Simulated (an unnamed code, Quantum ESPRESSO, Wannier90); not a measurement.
# Ballistic channels from Wannier functions: straight Pb chain, spacing 3.13 Å, part 2 of 5

How many channels does the wire offer, and does a small Wannier basis get them right? The wire: straight Pb chain, spacing 3.13 Å.

Quantum ESPRESSO 7.5 and Wannier90 3.1.0; plane-wave DFT, LDA, GBRV ultrasoft pseudopotentials; cross-check by the unnamed code with PAW datasets.

So far. Step 2 (SCF with pw.x): The run needed 8 iterations to bring the estimated error under 1e-07 Ry. Step 3 (Full uniform mesh without symmetry, with …): The message: “c_bands (1): too many bands are not converged”. The eigensolver gave up on the fixed potential; another solver (cg) or fewer empty bands usually gets past it.

**5. Neighbour list from wannier90 -pp**

Level of this step: maximally localised Wannier functions and ballistic conductance; plane-wave DFT, LDA, GBRV ultrasoft pseudopotentials (Wannier90).

The .win file sets projections and windows: states in the frozen window are kept exactly, the outer window gives room to disentangle.

Contents of wan.win:

```
num_wann = 4
num_bands = 17
num_iter = 200
num_print_cycles = 20
conv_tol = 1e-8
conv_window = 5
guiding_centres = true
dis_num_iter = 1500
dis_conv_tol = 1e-8
dis_win_min = -12.9911
dis_win_max = 7.0089
dis_froz_max = -0.4911
search_shells = 120
fermi_energy = -1.9911

transport = true
transport_mode = bulk
one_dim_axis = z
dist_cutoff = 18.69
dist_cutoff_mode = one_dim
tran_win_min = -4.0
tran_win_max = 2.0
tran_energy_step = 0.02

bands_plot = true
bands_num_points = 96
begin kpoint_path
G 0.0 0.0 0.0 Z 0.0 0.0 0.5
end kpoint_path

begin projections
Pb:s;p
end projections

begin unit_cell_cart
ang
  8.0000000000 0.0000000000 0.0000000000
  0.0000000000 8.0000000000 0.0000000000
  0.0000000000 0.0000000000 3.1320000000
end unit_cell_cart

begin atoms_frac
  Pb 0.0000000000 0.0000000000 0.0000000000
end atoms_frac

mp_grid = 1 1 12
begin kpoints
  0.0 0.0 0.0000000000
  0.0 0.0 0.0833333333
  0.0 0.0 0.1666666667
  0.0 0.0 0.2500000000
  0.0 0.0 0.3333333333
  0.0 0.0 0.4166666667
  0.0 0.0 0.5000000000
  0.0 0.0 0.5833333333
  0.0 0.0 0.6666666667
  0.0 0.0 0.7500000000
  0.0 0.0 0.8333333333
  0.0 0.0 0.9166666667
end kpoints
```

On the command line:

```sh
OMP_NUM_THREADS=1 wannier90.x -pp wan > wan.pp.log
```

Output:

```text
+---------------------------------------------------+
             |                                                   |
             |                   WANNIER90                       |
             |                                                   |
             +---------------------------------------------------+
             |                                                   |
             |        Welcome to the Maximally-Localized         |
             |        Generalized Wannier Functions code         |
             |                             |
             |                                                   |
             |                                                   |
             |  Wannier90 Developer Group:                       |
             |    Giovanni Pizzi    (EPFL)                       |
             |    Valerio Vitale    (Cambridge)                  |
             |    David Vanderbilt  (Rutgers University)         |
             |    Nicola Marzari    (EPFL)                       |
             |    Ivo Souza         (Universidad del Pais Vasco) |
             |    Arash A. Mostofi  (Imperial College London)    |
             |    Jonathan R. Yates (University of Oxford)       |
             |                                                   |
             |  For the full list of Wannier90 3.x authors,      |
             |  please check the code documentation and the      |
             |  README on the GitHub page of the code            |
             |                                                   |
             |                                                   |
             |  Please cite                                      |
             |                                                   |
             |  [ref] "Wannier90 as a community code:            |
             |        new features and applications",            |
             |        G. Pizzi et al., J. Phys. Cond. Matt. 32,  |
             |        165902 (2020).                             |
             |            |
             |                                                   |
             |  in any publications arising from the use of      |
             |  this code. For the method please cite            |
             |                                                   |
             |  [ref] "Maximally Localized Generalised Wannier   |
             |         Functions for Composite Energy Bands"     |
             |         N. Marzari and D. Vanderbilt              |
             |         Phys. Rev. B 56 12847 (1997)              |
             |                                                   |
             |  [ref] "Maximally Localized Wannier Functions     |
             |         for Entangled Energy Bands"               |
             |         I. Souza, N. Marzari and D. Vanderbilt    |
             |         Phys. Rev. B 65 035109 (2001)             |
             |                                                   |
             |                                                   |
             | Copyright (c) 1996-2020                           |
             |        The Wannier90 Developer Group and          |
             |        individual contributors                    |
             |                                                   |
             |      Release: 3.1.0        5th March    2020      |
             |                                                   |
             | This program is free software; you can            |
             | redistribute it and/or modify it under the terms  |
             | of the GNU General Public License as published by |
             | the Free Software Foundation; either version 2 of |
             | the License, or (at your option) any later version|
             |                                                   |
             | This program is distributed in the hope that it   |
             | will be useful, but WITHOUT ANY WARRANTY; without |
             | even the implied warranty of MERCHANTABILITY or   |
             | FITNESS FOR A PARTICULAR PURPOSE. See the GNU     |
             | General Public License for more details.          |
             |                                                   |
             | You should have received a copy of the GNU General|
             | Public License along with this program; if not,   |
             | write to the Free Software Foundation, Inc.,      |
             | 675 Mass Ave, Cambridge, MA 02139, USA.           |
             |                                                   |
             +---------------------------------------------------+
             +---------------------------------------------------+

 ******************************************************************************
 * -> Using CODATA 2006 constant values                                       *
 *    (                      *
 * -> Using Bohr value from CODATA                                            *
 ******************************************************************************

 Running in serial (with parallel executable)

                                    ------
                                    SYSTEM
                                    ------

                              Lattice Vectors (Ang)
                    a_1     8.000000   0.000000   0.000000
                    a_2     0.000000   8.000000   0.000000
                    a_3     0.000000   0.000000   3.132000

                   Unit Cell Volume:     200.44800  (Ang^3)

                        Reciprocal-Space Vectors (Ang^-1)
                    b_1     0.785398   0.000000   0.000000
                    b_2     0.000000   0.785398   0.000000
                    b_3     0.000000   0.000000   2.006126

 *----------------------------------------------------------------------------*
 |   Site       Fractional Coordinate          Cartesian Coordinate (Ang)     |
 +----------------------------------------------------------------------------+
 | Pb   1   0.00000   0.00000   0.00000   |    0.00000   0.00000   0.00000    |
 *----------------------------------------------------------------------------*
                                ------------
                                K-POINT GRID
                                ------------

             Grid size =  1 x  1 x 12      Total points =   12

 *---------------------------------- MAIN ------------------------------------*
 |  Number of Wannier Functions               :                 4             |
 |  Number of Objective Wannier Functions     :                 4             |
[...]
|  Write on-site energies <0n|H|0n> to file  :                 F             |
 |  Use guiding centre to control phases      :                 T             |
 |  Use phases for initial projections        :                 F             |
 |  Iterations before starting guiding centres:                 0             |
 |  Iterations between using guiding centres  :                 1             |
 *----------------------------------------------------------------------------*
 *------------------------------- DISENTANGLE --------------------------------*
 |  Using band disentanglement                :                 T             |
 |  Total number of iterations                :              1500             |
 |  Mixing ratio                              :             0.500             |
 |  Convergence tolerence                     :         1.000E-08             |
 |  Convergence window                        :                 3             |
 *----------------------------------------------------------------------------*
 *-------------------------------- PLOTTING ----------------------------------*
 |  Plotting interpolated bandstructure       :                 T             |
 |   Number of K-path sections                :                 1             |
 |   Divisions along first K-path section     :                96             |
 |   Output format                            :           gnuplot             |
 |   Output mode                              :               s-k             |
 *----------------------------------------------------------------------------*
 |   K-space path sections:                                                   |
 |    From: G       0.000  0.000  0.000     To: Z       0.000  0.000  0.500   |
 *----------------------------------------------------------------------------*
 *------------------------------- TRANSPORT ----------------------------------*
 |  Transport mode                            :              bulk             |
 |   Hamiltonian from external files          :                 F             |
 |   System extended in                       :                 z             |
 |   Centre of the unit cell to which WF are translated (fract. coords):      |
 |                                       0.000000,    0.000000,    0.000000   |
 |  Fermi energy (eV)                         :            -1.991             |
 *----------------------------------------------------------------------------*

 *---------------------------------- K-MESH ----------------------------------*
 +----------------------------------------------------------------------------+
 |                    Distance to Nearest-Neighbour Shells                    |
 |                    ------------------------------------                    |
 |          Shell             Distance (Ang^-1)          Multiplicity         |
 |          -----             -----------------          ------------         |
 |             1                   0.167177                      2            |
 |             2                   0.334354                      2            |
 |             3                   0.501531                      2            |
 |             4                   0.668709                      2            |
 |             5                   0.785398                      4            |
 |             6                   0.802993                      8            |
 |             7                   0.835886                      2            |
 |             8                   0.853606                      8            |
 |             9                   0.931871                      8            |
 |            10                   1.003063                      2            |
 |            11                   1.031514                      8            |
 |            12                   1.110721                      4            |
 |            13                   1.123231                      8            |
 |            14                   1.146977                      8            |
 |            15                   1.159954                      8            |
 |            16                   1.170240                      2            |
[...]
|           113                   2.875863                     16            |
 |           114                   2.883840                      8            |
 |           115                   2.889026                      8            |
 |           116                   2.896280                      8            |
 |           117                   2.903843                     16            |
 |           118                   2.909678                     16            |
 |           119                   2.926106                     16            |
 |           120                   2.948538                      8            |
 +----------------------------------------------------------------------------+
 | The b-vectors are chosen automatically                                     |
 | The following shells are used:   1,  5                                     |
 +----------------------------------------------------------------------------+
 |                        Shell   # Nearest-Neighbours                        |
 |                        -----   --------------------                        |
 |                          1               2                                 |
 |                          5               4                                 |
 +----------------------------------------------------------------------------+
 | Completeness relation is fully satisfied [Eq. (B1), PRB 56, 12847 (1997)]  |
 +----------------------------------------------------------------------------+
 |                  b_k Vectors (Ang^-1) and Weights (Ang^2)                  |
 |                  ----------------------------------------                  |
 |            No.         b_k(x)      b_k(y)      b_k(z)        w_b           |
 |            ---        --------------------------------     --------        |
 |             1         0.000000    0.000000    0.167177    17.890244        |
 |             2         0.000000    0.000000   -0.167177    17.890244        |
 |             3         0.785398    0.000000    0.000000     0.810569        |
 |             4         0.000000    0.785398    0.000000     0.810569        |
 |             5         0.000000   -0.785398    0.000000     0.810569        |
 |             6        -0.785398    0.000000    0.000000     0.810569        |
 +----------------------------------------------------------------------------+
 |                           b_k Directions (Ang^-1)                          |
 |                           -----------------------                          |
 |            No.           x           y           z                         |
 |            ---        --------------------------------                     |
 |             1         0.000000    0.000000    0.167177                     |
 |             2         0.785398    0.000000    0.000000                     |
 |             3         0.000000    0.785398    0.000000                     |
 +----------------------------------------------------------------------------+

 *============================================================================*

 Starting a new Wannier90 calculation ...

 Exiting... wan.nnkp written.
```

The job ended (1 MPI rank of Intel Xeon at 2.70GHz, shared host).

**6. Overlaps and projections**

pw2wannier90.x computes the overlaps between neighbouring k-points and the projections.

Contents of wan.p2w.in:

```
&inputpp
  prefix = 'nscf'
  outdir = './out'
  seedname = 'wan'
  write_mmn = .true.
  write_amn = .true.
  write_unk = .false.
/
```

On the command line:

```sh
OMP_NUM_THREADS=1 mpirun -n 4 pw2wannier90.x -in wan.p2w.in > wan.p2w.out
```

Output:

```text
[banner, memory and clock lines left out]
Program PW2WANNIER v.7.5 starts

          URL

     Reading nscf_save data

     ./out/nscf.save/

     IMPORTANT: XC functional enforced from input :
     Exchange-correlation= PZ
                           (   1   1   0   0   0   0   0)
     Any further DFT definition will be discarded
     Please, verify this is what you really want

     Check: negative core charge=   -0.000002

     negative rho (up, down):  1.661E-02 0.000E+00
     Reading collected, re-writing distributed wavefunctions

      Spin CASE ( default = unpolarized )

  Wannier mode is: standalone

  -----------------
  *** Reading nnkp
  -----------------

  Checking info from wannier.nnkp file

  - Real lattice is ok
  - Reciprocal lattice is ok
  - K-points are ok
  - Number of wannier functions is ok (  4)
  - All guiding functions are given

  Projections:
    0.000000    0.000000    0.000000  0  1  1    1.000000
    0.000000    0.000000    0.000000  1  1  1    1.000000
    0.000000    0.000000    0.000000  1  2  1    1.000000
    0.000000    0.000000    0.000000  1  3  1    1.000000

  Reading data about k-point neighbours

  All neighbours are found

  Opening pp-files

  *** Compute  A projections

  Number of local k points =       12
       1       2       3       4       5       6       7       8       9      10
      11      12
  AMN calculated

  ---------------
  *** Compute  M
  ---------------

  Number of local k points =       12
       1       2       3       4       5       6       7       8       9      10
      11      12
  MMN calculated

  *** Orbital terms are not computed

  *** SHC terms are not computed

  ----------------
  *** Write bands
  ----------------

  *** Plot info is not printed

  *** Parity info is not printed

  ------------
  *** Stop pp
  ------------

     Internal routines:
```

Hardware: 4 MPI ranks.

[end of part 2 of 5]

[Logs are printed without paths, hosts, clocks, repeated set-up lines and the standing remarks that a program may print on its own settings, such as how far it seeks lower states.]

[Hosts, paths, dates, database ids (printed as entryN), source tags and the programs' standing remarks are cut or masked in the printed files.]

[Maps of the electrostatic potential energy from the unnamed code leave out the sawtooth potential of an applied field or a dipole correction, so their vacuum need not be flat; planar profiles and work functions include it.]
